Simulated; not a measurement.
# Phonons of N (P6_3/mmc)

The plan: relax N (P6_3/mmc), check its phonons, and, if the lattice is stable, compute its Eliashberg function and ρ(T).

Program: an electronic-structure code. Level of theory: DFT LDA, scalar-relativistic, plane waves, PAW. Results are calculated unless marked as measured.

## (1) The structure

It takes space group P6_3/mmc (No. 194, hexagonal). The conventional cell has a = 2.519 Å, b = 2.519 Å, c = 2.446 Å, α = 90.00°, β = 90.00°, γ = 120.00°. N has 6 N at 1.90 Å nearest.

## (2) Relaxing cell and atoms

The structure is brought to rest under this functional.

Input file input.yaml:

```yaml
crystal:
  lattice:
    - [2.5194737886, 0.0, 0.0]
    - [-1.2597368943, 2.1819283051, 0.0]
    - [0.0, 0.0, 2.446002]
  atoms:
    - { symbol: "N", position: [0.66666667, 0.33333333, 0.25] }
    - { symbol: "N", position: [0.33333333, 0.66666667, 0.75] }
kpoints:
  mp_grid: { grid: [15, 15, 12] }
hamiltonian:
  xc: lda
scf:
  occupations: { method: gaussian, width: 0.1 }
output:
  forces: true
  stress: true
  eigenvalues: true
relax:
  adjacent_minimum: "off"
  f_tol: 0.005
  max_steps: 80
  cell: { stress_tol: 0.05 }
```

Launch:

```
dft run input.yaml --threads 4 --pin off --max-ram 10240MiB --backend cpu --events-out ev --progress --plain --runs-dir out
```

Numbers of over 12 decimals in the logs are rounded to 6 here.

The program printed:

```text
Engine: dft, aarch64-unknown-linux-gnu
Pseudopotentials: kind: paw
Pseudopotential: N, paw, valence charge 5, recommended cutoff 420 eV (normal), N.paw
Functional definition: SPW92
  exchange = slater_x
  correlation = pw_c
Crystal: 2 atoms, lattice volume = 13.446 Å³
Basis set: ecut = 420 eV, 255 PW (Γ)
Bands: 9, of which v1, the nominal top of the filled ones, is band 5 counted from 1 (4 counted from 0)
Symmetry: 24 space group operations
Space group: P63/mmc (ITA 194), of the structure as read, at distance tolerance 2.4e-5 Å
k-points: 189 of 2700
Non-local potential: N, projectors of the file, l = 0: 2, l = 1: 2, l = 2: 1
PAW form: soft (Blöchl's): semilocal exchange-correlation on the pseudo side does not see the compensation charge
PAW frozen core: N, regenerated for the run's functional, and the local potential with it (the file was generated under x = pbe(κ = 0.804, μ = 0.219515), c = pbe(β = 0.066725))
PAW one-centre angular grid: N, 110 points (default); XC on 64 Gauss nodes
Initial density: superposition of atomic densities (neutral atoms: chi_scale 0, normalization atom), corrected by the library's trained network
Initial wavefunctions: pseudopotential atomic-orbital guess
Functional: x = slater, c = lda
SCF iter   1: F=—  HF=-740.834843 eV  |F-HF|=—  |Δ(HF+E_count)|=         —  Δρ=1.16e-2  dr2=8.62e-3  ethr=1.77e-3  ⟨swp⟩=4.6  Hψ=10355  notcnv=0
preconditioner: auto → none  [metal: Δε(μ)=0.018 eV  Ē_g=15.026 eV  σ=0.100 eV  W_gap=0.10  n_scr=2 (ndim 8)  ℏωp=32.0 eV  f_vac=0.000  D(μ)=0.69/eV (n_scr^D=8)  sad-step TF]
SCF iter   2: F=—  HF=-740.833006 eV  |F-HF|=—  |Δ(HF+E_count)|=   1.84e-3  Δρ=6.40e-3  dr2=2.72e-3  ethr=8.62e-5  ⟨swp⟩=1.0  Hψ=3213  notcnv=0
SCF iter   3: F=—  HF=-740.832356 eV  |F-HF|=—  |Δ(HF+E_count)|=   6.51e-4  Δρ=3.27e-4  dr2=6.66e-6  ethr=2.72e-5  ⟨swp⟩=2.6  Hψ=2690  notcnv=0
SCF iter   4: F=—  HF=-740.832356 eV  |F-HF|=—  |Δ(HF+E_count)|=   8.46e-7  Δρ=5.02e-5  dr2=1.59e-7  ethr=6.66e-8  ⟨swp⟩=2.1  Hψ=2441  notcnv=0
iter 5 did not close the SCF: its close was put off for the readings that it lacked (scf_convergence_deferred on its scf_iter line)
SCF iter   5: F=-740.832356 eV  HF=-740.832356 eV  |F-HF|=8.38e-11  |Δ(HF+E_count)|=   6.31e-8  Δρ=4.09e-6  dr2=8.32e-10  ethr=1.59e-9  ⟨swp⟩=2.5  Hψ=2627  notcnv=0
SCF iter   6: F=-740.832356 eV  HF=-740.832356 eV  |F-HF|=1.14e-13  |Δ(HF+E_count)|=  4.15e-11  Δρ=1.39e-7  dr2=5.56e-13  ethr=8.32e-12  ⟨swp⟩=1.7  Hψ=4895  notcnv=0
SCF 1 converged in 6 iterations: F = -740.832356 eV  dr2 = 5.56e-13
  greatest PAW one-centre occupation: 0.849 electrons in one spin orbital (limit 2), on the N atom at site 1 (counted from 0), in its partial waves of l = 0
relax step   1: F+E_penalty+E_count = -740.83235630 eV  Δ(F+E_penalty+E_count) = +0.000e0 eV  max|allowed force component| = 1.758e-16 eV/Å  Δτ_max = 0.0000 Å  P = -6.656 GPa  Ω = 13.446 Å³  (6 SCF iters, dr2 threshold 1.00e-7 eV, accepted)
Crystal: 2 atoms, lattice volume = 13.317 Å³
Basis set: ecut = 420 eV, 253 PW (Γ)
Initial density: handed on by an earlier stage of this run
Initial wavefunctions: those handed on with the density
iter 1 solved again at ethr=9.70e-6 eV; its pass at ethr=3.10e-3 eV (dr2=9.70e-4 eV) is discarded
SCF iter   1: F=—  HF=-740.837120 eV  |F-HF|=—  |Δ(HF+E_count)|=         —  Δρ=4.93e-3  dr2=1.15e-3  ethr=9.70e-6  ⟨swp⟩=1.3  Hψ=13677  notcnv=0
preconditioner: auto → none  [metal: Δε(μ)=0.077 eV  Ē_g=15.113 eV  σ=0.100 eV  W_gap=0.38  n_scr=0 (ndim 8)  ℏωp=32.2 eV  f_vac=0.000  D(μ)=0.60/eV (n_scr^D=2)]
SCF iter   2: F=—  HF=-740.836735 eV  |F-HF|=—  |Δ(HF+E_count)|=   3.84e-4  Δρ=1.96e-3  dr2=1.43e-4  ethr=9.70e-6  ⟨swp⟩=2.1  Hψ=2631  notcnv=0
SCF iter   3: F=—  HF=-740.836695 eV  |F-HF|=—  |Δ(HF+E_count)|=   3.98e-5  Δρ=2.28e-4  dr2=1.14e-6  ethr=1.43e-6  ⟨swp⟩=2.2  Hψ=2651  notcnv=0
iter 4 did not close the SCF: its close was put off for the readings that it lacked (scf_convergence_deferred on its scf_iter line)
SCF iter   4: F=-740.836696 eV  HF=-740.836696 eV  |F-HF|=5.09e-10  |Δ(HF+E_count)|=   1.94e-7  Δρ=1.11e-5  dr2=4.22e-9  ethr=1.14e-8  ⟨swp⟩=1.0  Hψ=1702  notcnv=0
iter 5 did not close the SCF: its close was put off for the readings that it lacked (scf_convergence_deferred on its scf_iter line)
SCF iter   5: F=-740.836696 eV  HF=-740.836696 eV  |F-HF|=4.32e-12  |Δ(HF+E_count)|=   1.30e-9  Δρ=4.77e-7  dr2=9.69e-12  ethr=4.22e-11  ⟨swp⟩=2.1  Hψ=2268  notcnv=0
SCF iter   6: F=-740.836696 eV  HF=-740.836696 eV  |F-HF|=2.27e-13  |Δ(HF+E_count)|=  1.14e-12  Δρ=3.93e-8  dr2=8.26e-14  ethr=1.00e-12  ⟨swp⟩=1.0  Hψ=4165  notcnv=0
SCF 2 converged in 6 iterations: F = -740.836696 eV  dr2 = 8.26e-14
relax step   2: F+E_penalty+E_count = -740.83669560 eV  Δ(F+E_penalty+E_count) = -4.339e-3 eV  max|allowed force component| = 1.295e-16 eV/Å  Δτ_max = 0.0000 Å  P = -2.238 GPa  Ω = 13.317 Å³  energy of the carried Pulay correction = +8.790e-4 eV  (6 SCF iters, dr2 threshold 2.00e-7 eV, accepted)
Crystal: 2 atoms, lattice volume = 13.286 Å³
iter 1 solved again at ethr=1.70e-6 eV; its pass at ethr=3.10e-3 eV (dr2=1.70e-4 eV) is discarded
SCF iter   1: F=—  HF=-740.846501 eV  |F-HF|=—  |Δ(HF+E_count)|=         —  Δρ=2.32e-3  dr2=1.54e-4  ethr=1.70e-6  ⟨swp⟩=1.8  Hψ=13247  notcnv=0
preconditioner: auto → none  [metal: Δε(μ)=0.059 eV  Ē_g=15.138 eV  σ=0.100 eV  W_gap=0.31  n_scr=0 (ndim 8)  ℏωp=32.2 eV  f_vac=0.000  D(μ)=0.55/eV (n_scr^D=2)]
SCF iter   2: F=—  HF=-740.846462 eV  |F-HF|=—  |Δ(HF+E_count)|=   3.95e-5  Δρ=9.86e-4  dr2=2.34e-5  ethr=1.54e-6  ⟨swp⟩=1.0  Hψ=1701  notcnv=0
iter 3 did not close the SCF: its close was put off for the readings that it lacked (scf_convergence_deferred on its scf_iter line)
SCF iter   3: F=-740.846456 eV  HF=-740.846456 eV  |F-HF|=2.06e-8  |Δ(HF+E_count)|=   5.73e-6  Δρ=6.92e-5  dr2=8.75e-8  ethr=2.34e-7  ⟨swp⟩=1.0  Hψ=1707  notcnv=0
iter 4 did not close the SCF: its close was put off for the readings that it lacked (scf_convergence_deferred on its scf_iter line)
SCF iter   4: F=-740.846456 eV  HF=-740.846456 eV  |F-HF|=6.86e-10  |Δ(HF+E_count)|=   1.13e-8  Δρ=8.84e-6  dr2=1.92e-9  ethr=8.75e-10  ⟨swp⟩=2.1  Hψ=2514  notcnv=0
iter 5 did not close the SCF: its close was put off for the readings that it lacked (scf_convergence_deferred on its scf_iter line)
SCF iter   5: F=-740.846456 eV  HF=-740.846456 eV  |F-HF|=7.50e-12  |Δ(HF+E_count)|=  7.34e-10  Δρ=5.08e-7  dr2=1.49e-11  ethr=1.92e-11  ⟨swp⟩=1.1  Hψ=1731  notcnv=0
SCF iter   6: F=-740.846456 eV  HF=-740.846456 eV  |F-HF|=2.27e-13  |Δ(HF+E_count)|=  5.68e-12  Δρ=1.37e-8  dr2=1.56e-14  ethr=1.00e-12  ⟨swp⟩=1.0  Hψ=4204  notcnv=0
SCF 3 converged in 6 iterations: F = -740.846456 eV  dr2 = 1.56e-14
relax step   3: F+E_penalty+E_count = -740.84645581 eV  Δ(F+E_penalty+E_count) = -9.760e-3 eV  max|allowed force component| = 1.665e-16 eV/Å  Δτ_max = 0.0000 Å  P = -2.970 GPa  Ω = 13.286 Å³  energy of the carried Pulay correction = +1.414e-3 eV  (6 SCF iters, dr2 threshold 2.00e-7 eV, accepted)
[...]
relax step   4: F+E_penalty+E_count = -740.84987443 eV  Δ(F+E_penalty+E_count) = -3.419e-3 eV  max|allowed force component| = 4.626e-18 eV/Å  Δτ_max = 0.0000 Å  P = -0.096 GPa  Ω = 13.117 Å³  energy of the carried Pulay correction = +3.177e-3 eV  (6 SCF iters, dr2 threshold 2.00e-7 eV, accepted)
[...]
relax step   5: F+E_penalty+E_count = -740.84993630 eV  Δ(F+E_penalty+E_count) = -6.187e-5 eV  max|allowed force component| = 3.701e-16 eV/Å  Δτ_max = 0.0000 Å  P = -0.002 GPa  Ω = 13.111 Å³  energy of the carried Pulay correction = +3.237e-3 eV  (6 SCF iters, dr2 threshold 3.58e-8 eV, accepted)
[...]
relax step   6: F+E_penalty+E_count = -740.84712907 eV  Δ(F+E_penalty+E_count) = +2.807e-3 eV  max|allowed force component| = 3.238e-16 eV/Å  Δτ_max = 0.0000 Å  P = -0.305 GPa  Ω = 13.111 Å³  stress off target by 5.16e-1 GPa  SCF on the basis re-selected at this cell (its energy is not comparable with the rows above)  (8 SCF iters)
[...]
relax step   7: F+E_penalty+E_count = -740.84730988 eV  Δ(F+E_penalty+E_count) = -1.808e-4 eV  max|allowed force component| = 3.562e-16 eV/Å  Δτ_max = 0.0000 Å  P = -0.004 GPa  Ω = 13.095 Å³  energy of the carried Pulay correction = +1.635e-4 eV  (7 SCF iters, dr2 threshold 2.00e-7 eV, accepted)
iter 1 solved again at ethr=8.34e-9 eV; its pass at ethr=3.10e-3 eV (dr2=8.34e-7 eV) is discarded
SCF iter   1: F=—  HF=-740.847207 eV  |F-HF|=—  |Δ(HF+E_count)|=         —  Δρ=7.39e-6  dr2=9.89e-10  ethr=8.34e-9  ⟨swp⟩=2.7  Hψ=15078  notcnv=0
SCF iter   2: F=—  HF=-740.847207 eV  |F-HF|=—  |Δ(HF+E_count)|=  5.77e-10  Δρ=3.47e-6  dr2=1.81e-10  ethr=9.89e-12  ⟨swp⟩=2.4  Hψ=2617  notcnv=0
iter 3 did not close the SCF: its close was put off for the readings that it lacked (scf_convergence_deferred on its scf_iter line)
SCF iter   3: F=-740.847207 eV  HF=-740.847207 eV  |F-HF|=1.93e-12  |Δ(HF+E_count)|=  1.44e-10  Δρ=3.19e-7  dr2=1.78e-12  ethr=1.81e-12  ⟨swp⟩=2.0  Hψ=2648  notcnv=0
iter 4 did not close the SCF: its close was put off for the readings that it lacked (scf_convergence_deferred on its scf_iter line)
SCF iter   4: F=-740.847207 eV  HF=-740.847207 eV  |F-HF|=0.00e0  |Δ(HF+E_count)|=  2.16e-12  Δρ=1.05e-8  dr2=3.76e-15  ethr=1.00e-12  ⟨swp⟩=1.0  Hψ=1701  notcnv=0
iter 5 did not close the SCF: its close was put off for the readings that it lacked (scf_convergence_deferred on its scf_iter line)
SCF iter   5: F=-740.847207 eV  HF=-740.847207 eV  |F-HF|=2.27e-13  |Δ(HF+E_count)|=  1.14e-13  Δρ=8.66e-10  dr2=2.38e-17  ethr=1.00e-12  ⟨swp⟩=1.0  Hψ=1701  notcnv=0
iter 6 did not close the SCF: its close was put off for the readings that it lacked (scf_convergence_deferred on its scf_iter line)
SCF iter   6: F=-740.847207 eV  HF=-740.847207 eV  |F-HF|=1.14e-13  |Δ(HF+E_count)|=  1.14e-13  Δρ=9.12e-11  dr2=7.36e-19  ethr=1.00e-12  ⟨swp⟩=1.0  Hψ=1701  notcnv=0
SCF iter   7: F=-740.847207 eV  HF=-740.847207 eV  |F-HF|=3.41e-13  |Δ(HF+E_count)|=  2.27e-13  Δρ=7.55e-12  dr2=3.41e-21  ethr=1.00e-12  ⟨swp⟩=1.0  Hψ=4158  notcnv=0
SCF 8 converged in 7 iterations: F = -740.847207 eV  dr2 = 3.41e-21
relax step   8: F+E_penalty+E_count = -740.84720670 eV  Δ(F+E_penalty+E_count) = +1.032e-4 eV  max|allowed force component| = 3.793e-16 eV/Å  Δτ_max = 0.0000 Å  P = -0.010 GPa  Ω = 13.095 Å³  stress off target by 1.21e-2 GPa  SCF on the basis re-selected at this cell (its energy is not comparable with the rows above)  (7 SCF iters)
basis re-selected at this cell: Δ(F+E_penalty+E_count) = +1.032e-4 eV, ΔP = -0.006 GPa vs the last step (what re-selecting the basis moved, of the pressure what is left beyond the Pulay correction that the steps carried, after the strain that the cell walked since its last selection, with what the two solves' SCF thresholds leave and, on support functions, any second-order correction that the steps lacked; it is no m [...]
SCF converged after 7 iterations
Free energy (F): -740.847207 eV
Harris-Foulkes:  -740.847207 eV  (|F-HF|=3.41e-13)
Internal energy: -740.844218 eV  (E = F + TS)
E sigma→0 (E₀):  -740.845713 eV
Entropy (-TS):   -0.002988 eV (-1.494 meV/atom)
Fermi energy:    10.605499 eV
--- Per-component energies (eV) ---
  E_band       = 19.780189
  E_kinetic    = 245.170079
  E_local      = -242.428914  (includes V_loc(G=0)·N_el)
  E_nonlocal   = 96.957131
  E_hartree    = 51.829999
  E_xc         = -116.152807
  E_vxc        = -148.248663  (∫ρ·V_xc dr)
  E_paw        = -231.834405  (= ΣΔE_a)
  E_vpaw       = -35.329571  (= ΣTr[D̂ρ^β])
  E_aug_tail   = 0.000131  (compensation charges beyond the density's cutoff)
  E_ewald      = -544.545520
  E_core_change = 0.160088  (= ΣΔE_core)
  E_smearing   = -0.002988  (= −TS)
  E_closure    = -0.000000  (closes the sum)
  Σ components = -740.847207   (vs F -740.847207, Δ=0.00e0)
--- Forces (eV/Å), atoms counted from 1 ---
  atom   1  N     -0.00000000     0.00000000     0.00000000
  atom   2  N      0.00000000     0.00000000     0.00000000
  max |Σ_I F_I| component: 1.85e-17 eV/Å
--- Stress (GPa, compression-positive) ---
       -0.012089       0.000000       0.000000
        0.000000      -0.012089       0.000000
        0.000000       0.000000      -0.006619
  P = ⅓ Tr σ = -0.0103 GPa (-0.103 kbar)
--- Band table (eV; the first three rows and the last of 189) ---
  k-point 0: bands = ["-11.8528", "5.4747", "5.7520", "7.8779", "7.8779", "13.2848", "13.2848", "16.7454", "24.8837"]
  k-point 1: bands = ["-11.7059", "3.6162", "7.3098", "7.9840", "7.9840", "13.2414", "13.2414", "16.5815", "25.4741"]
  k-point 2: bands = ["-11.2663", "1.4430", "8.2961", "8.2961", "8.6736", "13.0962", "13.0962", "16.1134", "27.1028"]
  k-point 188: bands = ["-1.7793", "-1.7793", "1.6327", "1.6327", "6.4310", "6.4310", "16.5885", "16.5885", "30.9445"]
--- Relaxed structure (6 steps of the walk, 6 accepted, 2 SCFs on fresh bases) ---
  F+E_penalty+E_count = -740.84720670 eV   max|allowed force component| = 3.793e-16 eV/Å   (the final SCF, on the basis selected at the relaxed cell)
  cell:  # Å, volume = 13.0949 Å³
    - [2.510628, 0.0, 0.0]
    - [-1.255314, 2.174268, 0.0]
    - [0.0, 0.0, 2.398867]
  atoms:
    - { symbol: N, position: [0.666667, 0.333333, 0.250000] }
    - { symbol: N, position: [0.333333, 0.666667, 0.750000] }
```

Run time: 4.3 s. Hardware: 4 threads of Arm Neoverse V1, shared host; peak memory 0.29 GiB; 15 s of CPU time.

Relaxation path:

```tsv
step	energy less that of the first step (eV)	largest force component (eV/Å)	pressure (GPa)	volume (Å³)
1	0.0000	0.0000	-6.66	13.45
2	-0.0043	0.0000	-2.24	13.32
3	-0.0141	0.0000	-2.97	13.29
4	-0.0175	0.0000	-0.10	13.12
5	-0.0176	0.0000	0.00	13.11
6*	-0.0148	0.0000	-0.30	13.11
7	-0.0150	0.0000	0.00	13.09
8*	-0.0149	0.0000	-0.01	13.09
```

Relaxation steps marked * repeat the geometry before them on a plane-wave basis chosen anew for their cell, so energy and pressure can jump there.

Forces are held to the 24 operations that the run works with; a distortion that breaks them can't arise in this run.

```tsv
conventional cell, symmetrised	before	after	change
a (Å)	2.519	2.511	-0.4 %
b (Å)	2.519	2.511	-0.4 %
c (Å)	2.446	2.399	-1.9 %
volume (Å³/atom)	6.72	6.55	-2.6 %
```

The relaxed structure:

```xyz
2
Lattice="2.5106 0.0000 0.0000 -1.2553 2.1743 0.0000 0.0000 0.0000 2.3989" Properties=species:S:1:pos:R:3 pbc="T T T"
N     1.2553    0.7248    0.5997
N     0.0000    1.4495    1.7992
```

Numbers from this step:

- pressure: -0.01027 GPa
- volume per atom: 6.547 Å³
- metallic on mesh: yes
- gap on the k-mesh: 0 eV

The largest force is now zero by symmetry and the largest stress component 0.012 GPa.

## (3) Tight relaxation

No force is left; the cell is relaxed once more with another smearing and tight thresholds.

input.yaml, the sections that differ from step 2:

```yaml
crystal:
  lattice:
    - [2.5106280495, 0.0, 0.0]
    - [-1.2553140247, 2.1742676703, 0.0]
    - [0.0, 0.0, 2.3988673337]
  atoms:
    - { symbol: "N", position: [0.6666666667, 0.3333333333, 0.25] }
    - { symbol: "N", position: [0.3333333333, 0.6666666667, 0.75] }
scf:
  occupations: { method: methfessel_paxton, width: 0.2 }
relax:
  adjacent_minimum: "off"
  f_tol: 0.001
  max_steps: 60
  cell: { stress_tol: 0.01 }
# kpoints, hamiltonian, output: as in step 2
```

The program printed:

```text
[the first part of the log is left out]
  E_xc         = -116.155811
  E_vxc        = -148.252697  (∫ρ·V_xc dr)
  E_paw        = -231.836681  (= ΣΔE_a)
  E_vpaw       = -35.332066  (= ΣTr[D̂ρ^β])
  E_aug_tail   = 0.000131  (compensation charges beyond the density's cutoff)
  E_ewald      = -544.597222
  E_core_change = 0.160088  (= ΣΔE_core)
  E_smearing   = 0.000436  (= −TS)
  E_closure    = -0.000000  (closes the sum)
  Σ components = -740.845156   (vs F -740.845156, Δ=0.00e0)
[...]
--- Stress (GPa, compression-positive) ---
       -0.003614      -0.000000       0.000000
       -0.000000      -0.003614       0.000000
        0.000000       0.000000      -0.005490
  P = ⅓ Tr σ = -0.0042 GPa (-0.042 kbar)
--- Band table (eV; the first three rows and the last of 189) ---
[...]
--- Relaxed structure (4 steps of the walk, 4 accepted, 1 SCFs on fresh bases) ---
[...]
cell:  # Å, volume = 13.0908 Å³
    - [2.510499, -2.8865964657545255e-11, 0]
    - [-1.255249, 2.174156, 0]
    - [0, 0, 2.398374]
  atoms:
    - { symbol: N, position: [0.666667, 0.333333, 0.25] }
    - { symbol: N, position: [0.333333, 0.666667, 0.750000] }
```

The job ended after 2.4 s (4 threads; peak memory 0.28 GiB; 8.2 s of CPU time).

Little changed from the start: no atom moved by 0.005 Å and no cell edge by 0.1 %.

This step gave:

- pressure: -0.004239 GPa
- volume per atom: 6.545 Å³

The largest force is now zero by symmetry and the largest stress component 0.0055 GPa, small enough for phonons.

(Continued in part 2 of 2.)

[Logs are printed without paths, hosts, clocks, repeated set-up lines and the standing remarks that a program may print on its own settings, such as how far it seeks lower states.]

[Hosts, paths, dates, database ids (printed as entryN), source tags and the programs' standing remarks are cut or masked in the printed files.]
